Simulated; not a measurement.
# Effective band structure of Ba8PbSi7 (Si on 88 % of the Pb sites, one arrangement), part 3 of 3

How much of the parent's band structure survives the second element in Ba8PbSi7 (Si on 88 % of the Pb sites, one arrangement)? Spin–orbit coupling is left out of the bands unless a step names it.

DFT, PBE, plane-wave PAW, default files, scalar-relativistic.

So far: Set-up; Relaxation; Unfolding onto the small cell.

The structure was built from a prototype and need not be the compound's stable phase.

## Step 3: Unfolding onto the small cell (continued)

The intensity has structure finer than the step of the table below, so its rows give means over 2 eV, whole bins alone (the curve runs from -29.9 to 1.38 eV). Peaks (eV: height): Si K-beta -2.1: 100.0; Si K-beta, E along x -1.0: 151; Si K-beta, E along y -1.2: 108; Si K-beta, E along z -6.5: 20.8, -2.4: 91.5; Si L2,3 -8.5: 99.7, -5.1: 77.5.

Shapes are the site's partial DOS without matrix elements, which overweights lines from ligand s bands. The intensity by emission energy less the core level's binding energy, zero at the Fermi level; means over each step; values in % of the unpolarised maximum:

| emission energy less the core level's binding energy (eV) | Si K-beta | Si K-beta, E along x | Si K-beta, E along y | Si K-beta, E along z | Si L2,3 |
| --- | --- | --- | --- | --- | --- |
| -28 | 1.90 | 2.57 | 1.68 | 1.46 | 0.146 |
| -26 | 0.182 | 0.232 | 0.169 | 0.147 | 0.00273 |
| -24 | 0.0889 | 0.104 | 0.0868 | 0.0755 | 0.00291 |
| -22 | 0.0935 | 0.106 | 0.0927 | 0.0821 | 0.00378 |
| -20 | 0.118 | 0.130 | 0.117 | 0.106 | 0.00524 |
| -18 | 0.193 | 0.199 | 0.191 | 0.191 | 0.0298 |
| -16 | 0.447 | 0.470 | 0.425 | 0.446 | 0.157 |
| -14 | 4.65 | 5.89 | 4.08 | 3.99 | 4.83 |
| -12 | 1.52 | 1.60 | 1.46 | 1.51 | 0.336 |
| -10 | 1.72 | 0.557 | 2.37 | 2.24 | 11.8 |
| -8 | 7.06 | 0.856 | 5.24 | 15.1 | 71.6 |
| -6 | 9.20 | 1.84 | 8.26 | 17.5 | 54.7 |
| -4 | 18.1 | 11.1 | 24.1 | 19.1 | 20.2 |
| -2 | 90.6 | 112 | 94.6 | 64.9 | 10.5 |
| 0 | 38.7 | 72.8 | 35.3 | 7.74 | 3.12 |

Sums over each group's atoms; left-over states aren't shared out by site. Site centres, by row:

| group | element | shell | occupied states | centre of occupied part (eV) | centre up to the window's top (eV) |
| --- | --- | --- | --- | --- | --- |
| Pb | Pb | 6s | 1.691 | -8.085 | -7.093 |
| Pb | Pb | 6p | 3.447 | -3.161 | -1.986 |
| Pb | Pb | 5d | 9.985 | -16.54 | -16.52 |
| Si | Si | 3s | 10.68 | -6.815 | -5.639 |
| Si | Si | 3p | 24.92 | -2.948 | -1.994 |
| Ba | Ba | 5s | 15.29 | -28.05 | -28.05 |
| Ba | Ba | 6s | 4.525 | -5.95 | -2.188 |
| Ba | Ba | 5p | 46.18 | -13.39 | -13.39 |
| Ba | Ba | 6p | 1.471 | -4.672 | -3.939 |

Shapes are the site's partial DOS without matrix elements, which overweights lines from ligand s bands. Emission peaks, by row:

| line | energy (eV) | height (%) |
| --- | --- | --- |
| Si K-beta | -13.5 | 8.154 |
| Si K-beta | -5.05 | 12.1 |
| Si K-beta | -2.1 | 100 |
| Si K-beta | -1.3 | 96.58 |
| Si K-beta, E along x | -13.55 | 10.31 |
| Si K-beta, E along x | -1 | 151 |
| Si K-beta, E along y | -13.5 | 7.094 |
| Si K-beta, E along y | -8.65 | 8.003 |
| Si K-beta, E along y | -4.95 | 20.53 |
| Si K-beta, E along y | -2.3 | 98.66 |
| Si K-beta, E along y | -1.2 | 108.6 |
| Si K-beta, E along z | -13.45 | 7.13 |
| Si K-beta, E along z | -6.55 | 20.78 |
| Si K-beta, E along z | -2.4 | 91.71 |
| Si L2,3 | -13.65 | 10.4 |
| Si L2,3 | -8.5 | 100 |
| Si L2,3 | -6.6 | 57.77 |
| Si L2,3 | -5.1 | 77.74 |
| Si L2,3 | -2.3 | 12.86 |
| Si L2,3 | -1.25 | 10.79 |

Recipe: projected DOS times atomic cross section and asymmetry factor (unpolarised light, 45° from the beam), occupied states only, Fermi edge at 20 K, a Lorentzian width of 0.2 eV growing by 0 eV per eV of binding energy, and a resolution of 0.6 eV. Curves are cut 10 eV under the photon energy, above any shell that the free atom's threshold puts out of reach, or at the lower edge of the window: 11.2 eV at 21.2 eV, 29.9 eV at 60 eV, 29.9 eV at 100 eV, 29.9 eV at 1486.7 eV and 29.9 eV at 8047.8 eV. A star in tables and legends marks shells that hold the states left over by the projection (3.1 % of the filled ones), a stand-in for orbitals that the files don't project on. Matrix elements of the solid and inelastic losses aren't modelled, nor non-dipole terms, which matter above 3 keV.

Share of each shell in the spectrum's area (%), by photon energy:

| shell | 21.2 eV | 60 eV | 100 eV | 1486.7 eV | 8047.8 eV |
| --- | --- | --- | --- | --- | --- |
| Pb 6s | 2.9 | 0.1 | 0.3 | 0.6 | 1.3 |
| Pb 6p | 15.7 | 0.4 | 0.6 | 0.7 | 1.3 |
| Pb 5d | 0.0 | 69.0 | 35.4 | 29.0 | 20.6 |
| Si 3s | 6.5 | 3.4 | 7.7 | 4.0 | 2.1 |
| Si 3p | 20.6 | 8.1 | 18.1 | 1.8 | 0.2 |
| Ba 5s | 0.0 | 2.4 | 9.3 | 15.3 | 24.7 |
| Ba 5p | 0.0 | 15.8 | 27.8 | 46.7 | 48.7 |
| Ba 5d* | 53.3 | 0.6 | 0.4 | 1.4 | 0.4 |

Cross sections used, in Mb an electron:

| shell | 21.2 eV | 60 eV | 100 eV | 1486.7 eV | 8047.8 eV |
| --- | --- | --- | --- | --- | --- |
| Pb 6s | 0.31 | 0.020 | 0.014 | 4.9e-4 | 2.6e-5 |
| Pb 6p | 0.99 | 0.053 | 0.014 | 2.8e-4 | 1.3e-5 |
| Pb 5d | - | 2.6 | 0.35 | 0.0037 | 6.5e-5 |
| Si 3s | 0.13 | 0.15 | 0.076 | 5.3e-4 | 7.1e-6 |
| Si 3p | 0.15 | 0.13 | 0.070 | 8.8e-5 | 2.4e-7 |
| Ba 5s | - | 0.072 | 0.064 | 0.0014 | 5.8e-5 |
| Ba 5p | - | 0.13 | 0.047 | 0.0014 | 3.4e-5 |
| Ba 5d* | 2.4 | 0.075 | 0.0080 | 4.6e-4 | 2.9e-6 |

States with weight above 0.08 nearest the zero at Γ of the zone, within the window kept, -9.0 to 3.4 eV (levels that the program groups as degenerate share a row):

| E (eV) | weight, total |
| --- | --- |
| -2.15 | 0.20 |
| -1.89 | 0.91 |
| -1.54 | 0.97 |
| -1.45 | 0.67 |
| -0.61 | 0.92 |
| 1.16 | 0.95 |
| 1.31 | 0.95 |
| 1.91 | 0.88 |
| 2.35 | 0.77 |
| 2.49 | 0.21 |

States with weight above 0.08 nearest the zero at Y of the zone, within the window kept, -9.0 to 3.4 eV (levels that the program groups as degenerate share a row):

| E (eV) | weight, total |
| --- | --- |
| -2.19 | 0.29 |
| -1.78 | 0.92 |
| -1.55 | 0.66 |
| -1.16 | 0.94 |
| -0.45 | 0.91 |
| -0.14 | 0.96 |
| 1.61 | 0.94 |
| 1.67 | 0.96 |
| 1.95 | 0.69 |
| 1.98 | 0.24 |

The largest force component on a free atom is 0.017 eV/Å, so the atoms are at rest for these settings too. At the Fermi level the DOS is 4.93 states/eV a cell.

## Step 4: What came out

| Property | Result |
| --- | --- |
| least gap of the main run, on its meshes and path | under 0.05 eV or none |
| weight of the stored levels near the edges (6 eV each way at most) held by levels of under half a state | 22 %, in 22.6 levels a point |
| strongest listed peak within 13 eV of the zero, at 1486.7 eV | 1.1 eV binding, led by Ba 5d* |
| strongest listed peak within 13 eV of the zero, at 21.2 eV | 0.9 eV binding, mostly Ba 5d* |

**Reading.** In Ba8PbSi7 (Si on 88 % of the Pb sites, one arrangement), 54 % of the unfolded weight of the stored levels near the edges (6 eV each way at most) lies in levels of weight 0.8 or more, which follow one band of the small cell, and 22 % in levels under 0.5 (counting the strongest levels, 40 or so a point); close or degenerate levels can share a band's weight without a visible splitting, and the cell has no clear gap on its mesh. At 21.2 eV the valence spectrum has its highest listed peak within 10.8 eV at 0.9 eV (Ba 5d*). The shell named is the one with most of the intensity, cross sections included, not always the one with most states there. In the main run, from 1486.7 eV towards hard X-rays the Ba 5s share grows by 9 points, as its cross section falls more slowly with photon energy than those of the shells it gains on. Semilocal functionals put filled localised shells such as Pb 5d too near the top of the filled states. Spin–orbit coupling is left out, which matters for the heavy atoms here. Point labels of the unfolded spectra are those of the small cell's ideal zone; band tables of other cells use their own zones, and a strained cell shifts the points a little. One cell of 16 atoms and one direction of each star were sampled; over many such cells the split levels would merge into broadened bands.

Measured cost of this study's runs, whether or not they are used above (PBE, Ba8Si7Pb, 16 atoms, k-mesh 6×4×4, cutoff 420 eV), all on 4 threads of Arm Neoverse V1, shared host:

| run | wall time |
| --- | --- |
| relaxation of atoms | 1.9 min |
| SCF, states at listed k-points, fields at the nuclei and DOS | 2.6 min |

[Hosts, paths, dates, database ids (printed as entryN), source tags and the programs' standing remarks are cut or masked in the printed files.]

[Maps of the electrostatic potential energy from the program leave out the sawtooth potential of an applied field or a dipole correction, so their vacuum need not be flat; work functions include it.]
